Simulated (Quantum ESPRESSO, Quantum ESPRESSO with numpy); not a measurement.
# Ag3SF (invented, antiperovskite type): band edges, effective masses and transport, part 2 of 2

How do electrons and holes move in Ag3SF (invented, antiperovskite type)? Find the band edges, their curvature and the transport coefficients against doping.

Quantum ESPRESSO 7.5; DFT PBEsol, scalar-relativistic, plane waves, GBRV ultrasoft pseudopotentials.

So far. Step 6 (Bands along a path): On this path the gap is indirect, 1.63 eV, with the valence top at M and the conduction bottom at Γ. The least direct gap is 2.43 eV. Step 7 (Effective masses): The refined gap is 1.626 eV, within a few meV of the value on the ground-state mesh.

## 8. Transport from the interpolated bands

Boltzmann transport with one relaxation time: doping only moves the chemical potential, and τ drops out of the Seebeck and Hall coefficients.

This step: DFT PBEsol, scalar-relativistic, plane waves, GBRV ultrasoft pseudopotentials (Quantum ESPRESSO with numpy post-processing).

This step gave:

| Property | Result |
| --- | --- |
| hole density-of-states mass at 300 K | 12.1 m_e, all valleys |
| electron density-of-states mass at 300 K | 0.407 m_e, all valleys; rough where light |
| gap used | 1.626 eV |

Rigid bands, constant relaxation time; rows that the mesh does not resolve are left out; x, y and z agree. Transport, by row, the first 40 of 48 rows:

```
T (K)  doping (cm^-3, + holes)  mu - E_VBM (eV)  S x (uV/K)  sigma/tau x (1/(Ω m s))  kappa_e/tau x (W/(m K s))  S² sigma/tau x (W/(m K² s))  R_H, B along z (cm³/C)  Lorenz number (1e-8 V²/K²)  conductivity mass (m_e)  minority/majority carriers  mean S with tau ~ 1/DOS (uV/K)
  300                 -1.00e21            2.309       -17.5                  3.96e19                    3.00e14                      1.21e10                -0.00508                        2.53                    0.712                    1.70e-39                            17.5
  300                 -3.00e20            1.991       -28.3                  1.66e19                    1.19e14                      1.32e10                 -0.0205                        2.41                    0.511                    1.20e-33                            -8.5
  300                 -1.00e20            1.811       -55.2                  6.35e18                    4.37e13                      1.93e10                 -0.0622                         2.3                    0.444                    4.00e-30                           -29.6
  300                 -3.00e19            1.705      -112.6                  2.02e18                    1.27e13                      2.56e10                  -0.208                         2.1                    0.419                    8.00e-28                           -79.6
  300                 -1.00e19            1.651      -188.1                  6.84e17                    3.97e12                      2.42e10                  -0.624                        1.94                    0.412                    1.90e-26                            -149
  300                 -3.00e18            1.611      -284.4                  2.06e17                    1.15e12                      1.67e10                   -2.08                        1.86                    0.411                    3.10e-25                          -241.1
  300                 -1.00e18            1.579      -376.9                  6.87e16                    3.79e11                       9.76e9                   -6.24                        1.84                     0.41                    3.10e-24                          -332.2
  300                 -1.00e17            1.519      -574.2                  6.87e15                    3.77e10                       2.27e9                   -62.4                        1.83                     0.41                    3.20e-22                          -528.9
  300                  1.00e17           0.2394       998.9                  1.19e15                     5.21e9                       1.19e9                    66.4                        1.46                     2.37                    3.30e-22                           971.4
  300                  1.00e18           0.1799       800.4                  1.19e16                    5.21e10                       7.61e9                    6.64                        1.46                     2.37                    3.30e-24                             773
  300                  3.00e18           0.1515       705.8                  3.56e16                    1.56e11                      1.78e10                    2.21                        1.46                     2.37                    3.60e-25                           678.4
  300                  1.00e19           0.1203       602.1                  1.19e17                    5.21e11                      4.30e10                   0.663                        1.46                     2.37                    3.30e-26                           574.8
  300                  3.00e19           0.0917       507.5                  3.56e17                    1.56e12                      9.17e10                   0.221                        1.46                     2.38                    3.60e-27                           480.6
  300                  1.00e20           0.0601       404.2                  1.18e18                    5.21e12                      1.93e11                  0.0662                        1.47                     2.38                    3.20e-28                           378.4
  300                  3.00e20           0.0301       310.6                  3.51e18                    1.56e13                      3.39e11                  0.0219                        1.48                     2.41                    3.30e-29                           288.2
  300                  1.00e21          -0.0064       210.2                  1.14e19                    5.23e13                      5.02e11                 0.00645                        1.53                     2.48                    2.40e-30                           197.7
  600                 -1.00e21             2.29       -41.5                  3.94e19                    6.44e14                      6.79e10                -0.00512                        2.72                    0.715                    1.60e-19                            24.8
  600                 -3.00e20            1.983       -56.3                  1.62e19                    2.24e14                      5.16e10                 -0.0204                         2.3                     0.52                    2.00e-16                           -19.9
  600                 -1.00e20            1.798      -104.5                  6.16e18                    7.77e13                      6.72e10                 -0.0623                         2.1                    0.457                    2.20e-14                           -64.1
  600                 -3.00e19            1.678      -184.3                  1.95e18                    2.25e13                      6.62e10                  -0.208                        1.92                    0.434                    7.30e-13                          -139.2
  600                 -1.00e19            1.603        -271                  6.58e17                    7.31e12                      4.84e10                  -0.625                        1.85                    0.428                    9.40e-12                          -223.6
  600                 -3.00e18            1.534      -371.9                  1.98e17                    2.17e12                      2.74e10                   -2.08                        1.82                    0.426                    1.20e-10                          -323.3
  600                 -1.00e18            1.476      -465.7                  6.62e16                    7.20e11                      1.44e10                   -6.25                        1.81                    0.425                     1.10e-9                          -416.8
  600                 -1.00e17            1.356      -663.7                  6.63e15                    7.19e10                       2.92e9                   -62.5                        1.81                    0.425                     1.10e-7                          -614.7
  600                  1.00e17           0.5283        1061                  1.06e15                     8.33e9                       1.19e9                    59.5                        1.32                     2.67                     1.10e-7                            1061
  600                  1.00e18           0.4092       862.2                  1.06e16                    8.33e10                       7.84e9                    5.95                        1.32                     2.67                     1.10e-9                           862.8
  600                  3.00e18           0.3524       767.5                  3.16e16                    2.50e11                      1.86e10                    1.98                        1.32                     2.67                    1.20e-10                           768.1
  600                  1.00e19           0.2901       663.8                  1.06e17                    8.33e11                      4.65e10                   0.595                        1.32                     2.67                    1.10e-11                           664.4
  600                  3.00e19           0.2331       569.1                  3.16e17                    2.50e12                      1.02e11                   0.198                        1.32                     2.67                    1.20e-12                           569.8
  600                  1.00e20           0.1704       465.4                  1.05e18                    8.34e12                      2.28e11                  0.0593                        1.32                     2.68                    1.10e-13                           466.3
  600                  3.00e20           0.1121       370.8                  3.15e18                    2.51e13                      4.33e11                  0.0197                        1.33                     2.69                    1.20e-14                           372.5
  600                  1.00e21           0.0446       267.4                  1.04e19                    8.50e13                      7.42e11                 0.00581                        1.37                     2.72                    9.70e-16                           271.1
  900                 -1.00e21            2.263       -68.3                  3.91e19                    1.02e15                      1.83e11                -0.00517                        2.89                    0.721                    9.40e-13                            21.3
  900                 -3.00e20            1.966       -85.7                  1.57e19                    3.26e14                      1.15e11                 -0.0204                         2.3                    0.538                    1.40e-10                             -33
  900                 -1.00e20            1.774      -145.2                  5.91e18                    1.08e14                      1.25e11                 -0.0624                        2.03                    0.477                     5.10e-9                           -93.9
  900                 -3.00e19            1.635      -233.5                  1.86e18                    3.16e13                      1.01e11                  -0.209                        1.89                    0.455                     1.00e-7                          -180.7
  900                 -1.00e19            1.535      -323.4                  6.28e17                    1.04e13                      6.57e10                  -0.626                        1.84                    0.449                     1.10e-6                          -269.7
  900                 -3.00e18            1.437      -425.5                  1.89e17                    3.11e12                      3.42e10                   -2.09                        1.82                    0.447                     1.30e-5                          -371.4
  900                 -1.00e18             1.35      -519.6                  6.32e16                    1.04e12                      1.71e10                   -6.26                        1.83                    0.446                     1.20e-4                          -465.5
  900                 -1.00e17            1.172      -712.7                  6.41e15                    1.56e11                       3.25e9                   -61.6                        2.71                    0.445                       0.012                          -662.5
```

Mean of the diagonal. The Seebeck coefficient by p-type doping:

```
p-type doping (cm^-3)  300 K (μV/K)  600 K (μV/K)  900 K (μV/K)
               1.0e17           999          1061           934
               1.0e18           800           862           890
               3.0e18           706           768           797
               1.0e19           602           664           694
               3.0e19           508           569           599
               1.0e20           404           465           495
               3.0e20           311           371           400
               1.0e21           210           267           296
```

The density of states has structure finer than the step of the table below, so its rows give means over 0.1 eV, whole bins alone (the curve runs from -1.5 to 3.12 eV). Peaks (eV: height): -0.72: 17.7, -0.04: 8.35, 2.78: 3.25.

Density of states against energy, zero at the valence-band maximum; means over each step:

energy (eV), density of states (states/eV/cell) and a bar:
```
     -1.4        4.1 #########
     -1.3        2.8 ######
     -1.2        2.1 ####
     -1.1        2.5 #####
     -1.0        2.9 ######
     -0.9        2.7 ######
     -0.8        7.0 ###############
     -0.7       14.4 ##############################
     -0.6        8.5 ##################
     -0.5        5.7 ############
     -0.4        5.3 ###########
     -0.3        5.5 ###########
     -0.2        6.1 #############
     -0.1        7.0 ###############
      0.0        2.5 #####
      0.1        0.0 
      0.2        0.0 
      0.3        0.0 
      0.4        0.0 
      0.5        0.0 
      0.6        0.0 
      0.7        0.0 
      0.8        0.0 
      0.9        0.0 
      1.0        0.0 
      1.1        0.0 
      1.2        0.0 
      1.3        0.0 
      1.4        0.0 
      1.5        0.0 
      1.6        0.0 
      1.7        0.0 
      1.8        0.1 
      1.9        0.1 
      2.0        0.1 
      2.1        0.2 
      2.2        0.2 
      2.3        0.3 #
      2.4        0.7 #
      2.5        1.1 ##
      2.6        1.3 ###
      2.7        1.9 ####
      2.8        2.9 ######
      2.9        2.1 ####
      3.0        1.7 ###
```

Settings: bands on 12×12×12 points, 599 star functions (5 a point), sums on 77×77×77; no shift of the gap.

The thermal density-of-states mass of electrons, 0.41 mₑ, agrees with 0.39 mₑ from the curvature and the valley count.

## 9. Outcome

* gap: 1.626 eV, indirect
* valence-band maximum: M
* conduction-band minimum: Γ
* electron masses (mₑ): 0.394, 0.394, 0.394
* hole valleys: 3
* hole masses along [100], from the top branch down (mₑ): 16.2, 16.2
* hole masses along [111], from the top branch down (mₑ): 2.56, 0.621
* Seebeck coefficient at 300 K, n-type 1e19 cm⁻³ (x, y, z): -188, -188, -188 µV/K
* Seebeck coefficient at 300 K, p-type 1e19 cm⁻³ (x, y, z): 602, 602, 602 µV/K

In words: Ag3SF (invented, antiperovskite type) has an indirect gap of 1.63 eV at this level, from M to Γ, with conductivity masses of 0.39 mₑ (from the curvature) for electrons and 2.4 mₑ (thermal average) for holes. The conduction valley is nearly isotropic. The valence top is 2-fold degenerate, so holes have several branches whose masses depend on direction. At 1e20 cm⁻³ and 300 K the power factor over τ is larger for holes, by a factor of 10; equal relaxation times are assumed, which favours heavy bands. Between 1e17 and 1e18 cm⁻³ the Seebeck coefficient of holes falls by 198 µV/K, the (k/e) ln 10 = 198 µV/K a decade of a non-degenerate gas. At 300 K and 1e18 cm⁻³ the holes give a Lorenz number of 1.46e-8 V²/K², against 1.86e-8 for one parabolic band: bands that are flat along one direction or narrow against kT pull it down (1.49e-8 in two dimensions). Semilocal functionals usually give gaps that are too small, and light masses that are too light along with them. Spin–orbit coupling is left out, which can shift and split bands of the heavier elements. The structure was built on a prototype and is not known to exist; its stability against other structures was not tested. An elastic constant combination is negative: this structure is mechanically unstable.

Measured cost of this study's runs, whether or not they are used above (Quantum ESPRESSO's pw.x, PBEsol, Ag3SF, 5 atoms, cutoff 45 Ry), all on 4 MPI ranks of Arm Neoverse V1, shared host:

| run | k-mesh | dense mesh | runs | wall time |
| --- | --- | --- | --- | --- |
| SCF | 4×4×4 | – | 1 | 37 s |
| cell relaxation | 6×6×6 | – | 1 | 8 min |
| SCF | 6×6×6 | – | 1 | 26 s |
| states at fixed density | 12×12×12 | 12×12×12 | 1 | 38 s |
| bands at fixed density | – | – | 2 | 24 to 92 s each |

Each time is that of one step. Some steps read the files of earlier runs, which need not all be listed here.

[Launcher and loader lines and one remark on files are left out of these logs.]

[Logs are printed without paths, hosts, clocks, repeated set-up lines and the standing remarks that a program may print on its own settings, such as how far it seeks lower states.]

[Hosts, paths, dates, database ids (printed as entryN), source tags and the programs' standing remarks are cut or masked in the printed files.]
